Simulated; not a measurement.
# Fe(100) / 4.5 Å vacuum / Fe(100): current against voltage, part 2 of 2

How does Fe(100) / 4.5 Å vacuum / Fe(100) conduct as the bias rises, and where does the voltage fall?

unnamed code; plane-wave DFT, PBE, PAW files, collinear spin; density and current solved under bias between two reservoirs (Landauer), atoms on ideal sites; PAW set soft_1.

So far: Starting point; Parallel moments.

## Step 2: Parallel moments (continued)

Table of open channels of the leads at 0 V, zone mean by energy, zero at the Fermi level:

| energy (eV) | channels left up | channels_left down | channels right up | channels_right down |
| --- | --- | --- | --- | --- |
| -0.288 | 2.13 | 1.28 | 2.13 | 1.28 |
| -0.252 | 2.22 | 1.14 | 2.22 | 1.14 |
| -0.216 | 2.24 | 1.10 | 2.24 | 1.10 |
| -0.180 | 2.15 | 1.06 | 2.15 | 1.06 |
| -0.144 | 2.15 | 1.03 | 2.15 | 1.03 |
| -0.108 | 2.13 | 0.981 | 2.13 | 0.981 |
| -0.072 | 2.04 | 0.969 | 2.04 | 0.969 |
| -0.036 | 2.03 | 0.883 | 2.03 | 0.883 |
| 0.000 | 1.92 | 0.870 | 1.92 | 0.870 |
| 0.036 | 1.86 | 0.870 | 1.86 | 0.870 |
| 0.072 | 1.82 | 0.833 | 1.82 | 0.833 |
| 0.108 | 1.55 | 0.821 | 1.55 | 0.821 |
| 0.144 | 1.47 | 0.821 | 1.47 | 0.821 |
| 0.180 | 1.31 | 0.883 | 1.31 | 0.883 |
| 0.216 | 1.23 | 0.907 | 1.23 | 0.907 |
| 0.252 | 1.13 | 0.883 | 1.13 | 0.883 |
| 0.288 | 1.10 | 0.895 | 1.10 | 0.895 |

The Hartree potential energy less that at 0 V, planar mean by z:

| z (Å) | 0.2 V (eV) | 0.5 V (eV) | 1 V (eV) |
| --- | --- | --- | --- |
| 2.5 | 0.0482 | 0.122 | 0.249 |
| 5.0 | 0.0923 | 0.232 | 0.469 |
| 7.5 | 0.100 | 0.251 | 0.508 |
| 10.0 | 0.100 | 0.251 | 0.507 |
| 12.5 | 0.0993 | 0.249 | 0.503 |
| 15.0 | 0.0976 | 0.244 | 0.494 |
| 17.5 | 0.0963 | 0.240 | 0.482 |
| 20.0 | 0.0958 | 0.237 | 0.466 |
| 22.5 | 0.0954 | 0.235 | 0.466 |
| 25.0 | 0.0912 | 0.225 | 0.450 |
| 27.5 | 0.0846 | 0.215 | 0.430 |
| 30.0 | 0.0771 | 0.212 | 0.437 |
| 32.5 | -0.0317 | -0.0940 | -0.220 |
| 35.0 | -0.0753 | -0.195 | -0.423 |
| 37.5 | -0.0851 | -0.216 | -0.455 |
| 40.0 | -0.0906 | -0.228 | -0.467 |
| 42.5 | -0.0927 | -0.233 | -0.470 |
| 45.0 | -0.0954 | -0.238 | -0.474 |
| 47.5 | -0.0965 | -0.241 | -0.479 |
| 50.0 | -0.0975 | -0.244 | -0.483 |
| 52.5 | -0.0984 | -0.246 | -0.487 |
| 55.0 | -0.0991 | -0.247 | -0.490 |
| 57.5 | -0.0997 | -0.249 | -0.493 |
| 60.0 | -0.0812 | -0.202 | -0.396 |
| 62.5 | -0.0346 | -0.0853 | -0.164 |

The biased cycles converged, and the potential of a lead differs from one period to the next by at most 43 meV, within some hundredths of an eV as wanted.

By hand: at 1 V the transmission averages 0.119 per spin between −V/2 and V/2, so I ≈ G0 T V = 7.748×10⁻⁵ S × 0.119 × 1 V = 9.2e-6 A, against 9.1e-6 A from the program's sum.

## Step 3: Antiparallel moments

The upper electrode's moments are turned round and all else is kept, so that majority electrons of one side must enter minority states of the other.

input.yaml

```yaml
crystal:
  lattice:
    - [2.8665, 0.0, 0.0]
    - [0.0, 2.8665, 0.0]
    - [0.0, 0.0, 64.364]
  atoms:
    - { symbol: Fe, position: [0.0, 0.0, 0.1087564477], spin: 3.0 }
    - { symbol: Fe, position: [0.5, 0.5, 0.1310243304], spin: 3.0 }
    - { symbol: Fe, position: [0.0, 0.0, 0.153292213], spin: 3.0 }
    - { symbol: Fe, position: [0.5, 0.5, 0.1755600957], spin: 3.0 }
    - { symbol: Fe, position: [0.0, 0.0, 0.1978279784], spin: 3.0 }
    - { symbol: Fe, position: [0.5, 0.5, 0.220095861], spin: 3.0 }
    - { symbol: Fe, position: [0.0, 0.0, 0.2423637437], spin: 3.0 }
    - { symbol: Fe, position: [0.5, 0.5, 0.2646316264], spin: 3.0 }
    - { symbol: Fe, position: [0.0, 0.0, 0.286899509], spin: 3.0 }
    - { symbol: Fe, position: [0.5, 0.5, 0.3091673917], spin: 3.0 }
    - { symbol: Fe, position: [0.0, 0.0, 0.3314352744], spin: 3.0 }
    - { symbol: Fe, position: [0.5, 0.5, 0.353703157], spin: 3.0 }
    - { symbol: Fe, position: [0.0, 0.0, 0.3759710397], spin: 3.0 }
    - { symbol: Fe, position: [0.5, 0.5, 0.3982389224], spin: 3.0 }
    - { symbol: Fe, position: [0.0, 0.0, 0.420506805], spin: 3.0 }
    - { symbol: Fe, position: [0.5, 0.5, 0.4427746877], spin: 3.0 }
    - { symbol: Fe, position: [0.0, 0.0, 0.4650425704], spin: 3.0 }
    - { symbol: Fe, position: [0.0, 0.0, 0.5349574296], spin: -3.0 }
    - { symbol: Fe, position: [0.5, 0.5, 0.5572253123], spin: -3.0 }
    - { symbol: Fe, position: [0.0, 0.0, 0.579493195], spin: -3.0 }
    - { symbol: Fe, position: [0.5, 0.5, 0.6017610776], spin: -3.0 }
    - { symbol: Fe, position: [0.0, 0.0, 0.6240289603], spin: -3.0 }
    - { symbol: Fe, position: [0.5, 0.5, 0.646296843], spin: -3.0 }
    - { symbol: Fe, position: [0.0, 0.0, 0.6685647256], spin: -3.0 }
    - { symbol: Fe, position: [0.5, 0.5, 0.6908326083], spin: -3.0 }
    - { symbol: Fe, position: [0.0, 0.0, 0.713100491], spin: -3.0 }
    - { symbol: Fe, position: [0.5, 0.5, 0.7353683736], spin: -3.0 }
    - { symbol: Fe, position: [0.0, 0.0, 0.7576362563], spin: -3.0 }
    - { symbol: Fe, position: [0.5, 0.5, 0.779904139], spin: -3.0 }
    - { symbol: Fe, position: [0.0, 0.0, 0.8021720216], spin: -3.0 }
    - { symbol: Fe, position: [0.5, 0.5, 0.8244399043], spin: -3.0 }
    - { symbol: Fe, position: [0.0, 0.0, 0.846707787], spin: -3.0 }
    - { symbol: Fe, position: [0.5, 0.5, 0.8689756696], spin: -3.0 }
    - { symbol: Fe, position: [0.0, 0.0, 0.8912435523], spin: -3.0 }
magnetization:
  spin_polarized: true
kpoints:
  mp_grid: { grid: [7, 7, 1] }
hamiltonian:
  xc: pbe
  pseudopotentials: { kind: paw, paw: { folder: soft_1 } }
scf:
  occupations: { method: fermi_dirac, width: 0.1 }
  max_iter: 80
output:
  current_voltage:
    leads: [[7, 9], [24, 26]]
    bias: [0.2, 0.5, 1.0]
    kmesh: [18, 18]
    de: 0.036
    electrode_ends: [16, 17]
  write_potential: true
  write_density: true
  volumetric_format: npy
```

On the command line:

```bash
$ dft run input.yaml --threads 4 --pin off --max-ram 15360MiB --backend cpu --events-out ev --progress --plain --runs-dir out
```

Numbers of over 12 decimals in the logs are rounded to 6 here.

The program printed:

```text
Engine: dft, aarch64-unknown-linux-gnu
Pseudopotentials: kind: paw
Pseudopotential: Fe, paw, valence charge 16, recommended cutoff 420 eV (normal), soft_1/Fe.paw
Functional definition: PBE
  parameter kappa = 0.804
  parameter beta = 0.066725
  exchange = pbe_x(kappa = kappa, mu = beta*pi^2/3)
  correlation = pbe_c(beta = beta)
Crystal: 34 atoms, lattice volume = 528.868 Å³
Basis set: ecut = 420 eV, 10323 PW (Γ)
Bands: 388, of which v1, the nominal top of the filled ones, is band 272 counted from 1 (271 counted from 0)
Symmetry: 8 space group operations
Space group: P4mm (ITA 99), of the structure as read, at distance tolerance 8.1e-5 Å
Magnetic group: BNS 123.341 (UNI 1001), of the structure as read, at distance tolerance 8.1e-5 Å
k-points: 10 of 49
Non-local potential: Fe, projectors of the file, l = 0: 3, l = 1: 2, l = 2: 3, l = 3: 1
PAW form: soft (Blöchl's): semilocal exchange-correlation on the pseudo side does not see the compensation charge
PAW one-centre angular grid: Fe, 590 points (default); XC on 64 Gauss nodes
Initial density: superposition of atomic densities (neutral atoms: chi_scale 0, normalization atom)
Starting moments: Σ|m| = 102 μB on 34 of 34 sites
Starting magnetic order: antiferromagnet; an inversion exchanges its spin sublattices: spin-degenerate at every k-point
Initial wavefunctions: pseudopotential atomic-orbital guess
Functional: x = pbe(κ = 0.804, μ = 0.219515), c = pbe(β = 0.066725)
SCF iter   1: F=—  HF=-152331.847097 eV  |F-HF|=—  |Δ(HF+E_count)|=         —  Δρ=6.94e-2 (↑6.94e-2 ↓6.94e-2)  dr2=1.37e2  dr2_m=1.35e1  M=-0.000 μB ∫|m|=81.682 μB  β_m=0.30  ethr=3.10e-3  ⟨swp⟩=6.1  Hψ=31516  notcnv=0  defer=816
Mixer restart at iter 1: flushing history
preconditioner: auto → LDOS  [metal: Δε(μ)=0.009 eV  Ē_g=7.737 eV  σ=0.100 eV  W_gap=0.02  n_scr=188 (ndim 8)  ℏωp=26.6 eV  f_vac=0.208  D(μ)=27.99/eV (n_scr^D=242)]
spin=Collinear: LDOS preconditioning applied to the charge; magnetization (m = ρ↑ − ρ↓) channel mixes plain (no charge-response kernel on spin).
SCF iter   2: F=—  HF=-152312.886063 eV  |F-HF|=—  |Δ(HF+E_count)|=    1.90e1  Δρ=2.29e-2 (↑2.28e-2 ↓2.29e-2)  dr2=1.22e1  dr2_m=1.97e0  M=-0.000 μB ∫|m|=86.569 μB  β_m=0.32  ethr=3.10e-3  ⟨swp⟩=3.4  Hψ=14231  notcnv=0  defer=1080
SCF iter   3: F=—  HF=-152322.233447 eV  |F-HF|=—  |Δ(HF+E_count)|=    9.35e0  Δρ=1.55e-2 (↑1.55e-2 ↓1.55e-2)  dr2=3.14e-1  dr2_m=1.07e0  M=0.004 μB ∫|m|=84.999 μB  β_m=0.41  ethr=2.25e-3  ⟨swp⟩=2.8  Hψ=9973  notcnv=0  defer=1098
SCF iter   4: F=—  HF=-152328.304321 eV  |F-HF|=—  |Δ(HF+E_count)|=    6.07e0  Δρ=9.00e-3 (↑9.00e-3 ↓8.95e-3)  dr2=9.18e-1  dr2_m=3.60e-1  M=-0.006 μB ∫|m|=84.454 μB  β_m=0.70  ethr=5.77e-5  ⟨swp⟩=2.8  Hψ=15569  notcnv=0  defer=1104
SCF iter   5: F=—  HF=-152331.250956 eV  |F-HF|=—  |Δ(HF+E_count)|=    2.95e0  Δρ=5.64e-3 (↑5.64e-3 ↓5.33e-3)  dr2=4.46e-1  dr2_m=4.92e-2  M=0.033 μB ∫|m|=85.069 μB  β_m=0.63  ethr=5.77e-5  ⟨swp⟩=2.2  Hψ=12680  notcnv=0  defer=1095
SCF iter   6: F=—  HF=-152331.698129 eV  |F-HF|=—  |Δ(HF+E_count)|=   4.47e-1  Δρ=3.30e-3 (↑3.21e-3 ↓3.30e-3)  dr2=2.04e-1  dr2_m=6.85e-3  M=-0.016 μB ∫|m|=84.888 μB  β_m=0.54  ethr=5.77e-5  ⟨swp⟩=2.0  Hψ=13950  notcnv=0  defer=1098
SCF iter   7: F=—  HF=-152331.738258 eV  |F-HF|=—  |Δ(HF+E_count)|=   4.01e-2  Δρ=5.90e-4 (↑5.90e-4 ↓5.36e-4)  dr2=3.14e-2  dr2_m=5.31e-4  M=0.001 μB ∫|m|=84.590 μB  β_m=0.54  ethr=3.75e-5  ⟨swp⟩=2.0  Hψ=11553  notcnv=0  defer=1094
SCF iter   8: F=—  HF=-152331.738574 eV  |F-HF|=—  |Δ(HF+E_count)|=   3.16e-4  Δρ=4.03e-4 (↑4.03e-4 ↓3.86e-4)  dr2=1.25e-3  dr2_m=4.42e-4  M=-0.005 μB ∫|m|=84.512 μB  β_m=0.60  ethr=5.78e-6  ⟨swp⟩=2.1  Hψ=10560  notcnv=0  defer=1090
SCF iter   9: F=—  HF=-152331.738619 eV  |F-HF|=—  |Δ(HF+E_count)|=   4.50e-5  Δρ=1.96e-4 (↑1.90e-4 ↓1.96e-4)  dr2=3.58e-4  dr2_m=1.04e-4  M=0.001 μB ∫|m|=84.528 μB  β_m=0.58  ethr=2.30e-7  ⟨swp⟩=3.0  Hψ=14167  notcnv=0  defer=1090
[...]
SCF iter  13: F=—  HF=-152331.738597 eV  |F-HF|=—  |Δ(HF+E_count)|=   7.32e-7  Δρ=9.55e-6 (↑9.55e-6 ↓9.07e-6)  dr2=1.31e-6  dr2_m=2.27e-7  M=0.000 μB ∫|m|=84.525 μB  β_m=0.54  ethr=7.63e-10  ⟨swp⟩=2.6  Hψ=12158  notcnv=0  defer=1090
SCF iter  14: F=—  HF=-152331.738597 eV  |F-HF|=—  |Δ(HF+E_count)|=   1.18e-7  Δρ=3.90e-6 (↑3.90e-6 ↓3.88e-6)  dr2=2.99e-7  dr2_m=4.08e-8  M=-0.000 μB ∫|m|=84.524 μB  β_m=0.53  ethr=2.41e-10  ⟨swp⟩=2.2  Hψ=11512  notcnv=0  defer=1090
SCF iter  15: F=—  HF=-152331.738598 eV  |F-HF|=—  |Δ(HF+E_count)|=   9.00e-8  Δρ=2.00e-6 (↑2.00e-6 ↓1.92e-6)  dr2=1.64e-7  dr2_m=6.97e-9  M=0.000 μB ∫|m|=84.524 μB  β_m=0.54  ethr=5.49e-11  ⟨swp⟩=2.6  Hψ=13693  notcnv=0  defer=1090
SCF iter  16: F=—  HF=-152331.738598 eV  |F-HF|=—  |Δ(HF+E_count)|=   2.25e-8  Δρ=1.63e-6 (↑1.36e-6 ↓1.63e-6)  dr2=4.44e-8  dr2_m=5.13e-9  M=-0.000 μB ∫|m|=84.524 μB  β_m=0.51  ethr=3.02e-11  ⟨swp⟩=2.6  Hψ=11873  notcnv=0  defer=1090
SCF iter  17: F=-152331.738598 eV  HF=-152331.738598 eV  |F-HF|=3.02e-8  |Δ(HF+E_count)|=  1.75e-10  Δρ=1.02e-6 (↑9.37e-7 ↓1.02e-6)  dr2=3.42e-8  dr2_m=1.40e-9  M=0.000 μB ∫|m|=84.524 μB  ethr=8.16e-12  ⟨swp⟩=12.2  Hψ=43349  notcnv=0
SCF 1 converged in 17 iterations: F = -152331.738598 eV  dr2 = 3.42e-8
[...]
bias +0 V, iteration  1: dr2 2.35e-1 eV, mean Fermi level 12.5095 eV
bias +0 V, iteration  2: dr2 1.21e-1 eV, mean Fermi level 12.5116 eV
bias +0 V, iteration  3: dr2 2.21e-3 eV, mean Fermi level 12.5084 eV
bias +0 V, iteration  4: dr2 4.33e-4 eV, mean Fermi level 12.5120 eV
bias +0 V, iteration  5: dr2 7.73e-4 eV, mean Fermi level 12.5113 eV
bias +0 V, iteration  6: dr2 3.31e-4 eV, mean Fermi level 12.5120 eV
bias +0 V, iteration  7: dr2 1.58e-4 eV, mean Fermi level 12.5113 eV
bias +0 V, iteration  8: dr2 3.29e-5 eV, mean Fermi level 12.5122 eV
[...]
bias +0.5 V, iteration 19: dr2 8.16e-7 eV, mean Fermi level 12.5121 eV
bias +0.5 V, iteration 20: dr2 6.11e-7 eV, mean Fermi level 12.5121 eV
bias +0.5 V, iteration 21: dr2 3.37e-7 eV, mean Fermi level 12.5121 eV
bias +0.5 V, iteration 22: dr2 1.44e-7 eV, mean Fermi level 12.5121 eV
```

The job ended after 57 min (4 threads of Arm Neoverse V1, shared host; peak memory 6.6 GiB).

The run was cut off at the time limit after its SCF loop had closed; no result of it is taken.

## Step 4: Results

```yaml
conductance_at_0_v: 1.2e14 S/m²
current_density_at_0p2_v: 2.33e13 A/m²
current_density_at_0p5_v: 5.76e13 A/m²
current_density_at_1_v: 1.11e14 A/m²
voltage_drop_at_1_v: 0.933 V
```

The junction passes 1.1e14 A/m² at 1 V and has a conductance of 1.2e14 S/m² at 0 V. With 0.13 G0 per surface cell the junction lies between tunnelling and contact. 93.3 % of the bias falls between the cuts in the two leads at 1 V, the rest at the reservoirs. I/V changes by a factor of 0.95 from 0.2 to 1 V: the curve is close to ohmic. On every other k-point the current differs by up to 4.2 % (at 1 V), a sign, though no proof, that the mesh serves. One magnetic start was tried for each arrangement, and the two spins conduct in parallel without mixing.

[Logs are printed without paths, hosts, clocks, repeated set-up lines and the standing remarks that a program may print on its own settings, such as how far it seeks lower states.]

[Hosts, paths, dates, database ids (printed as entryN), source tags and the programs' standing remarks are cut or masked in the printed files.]
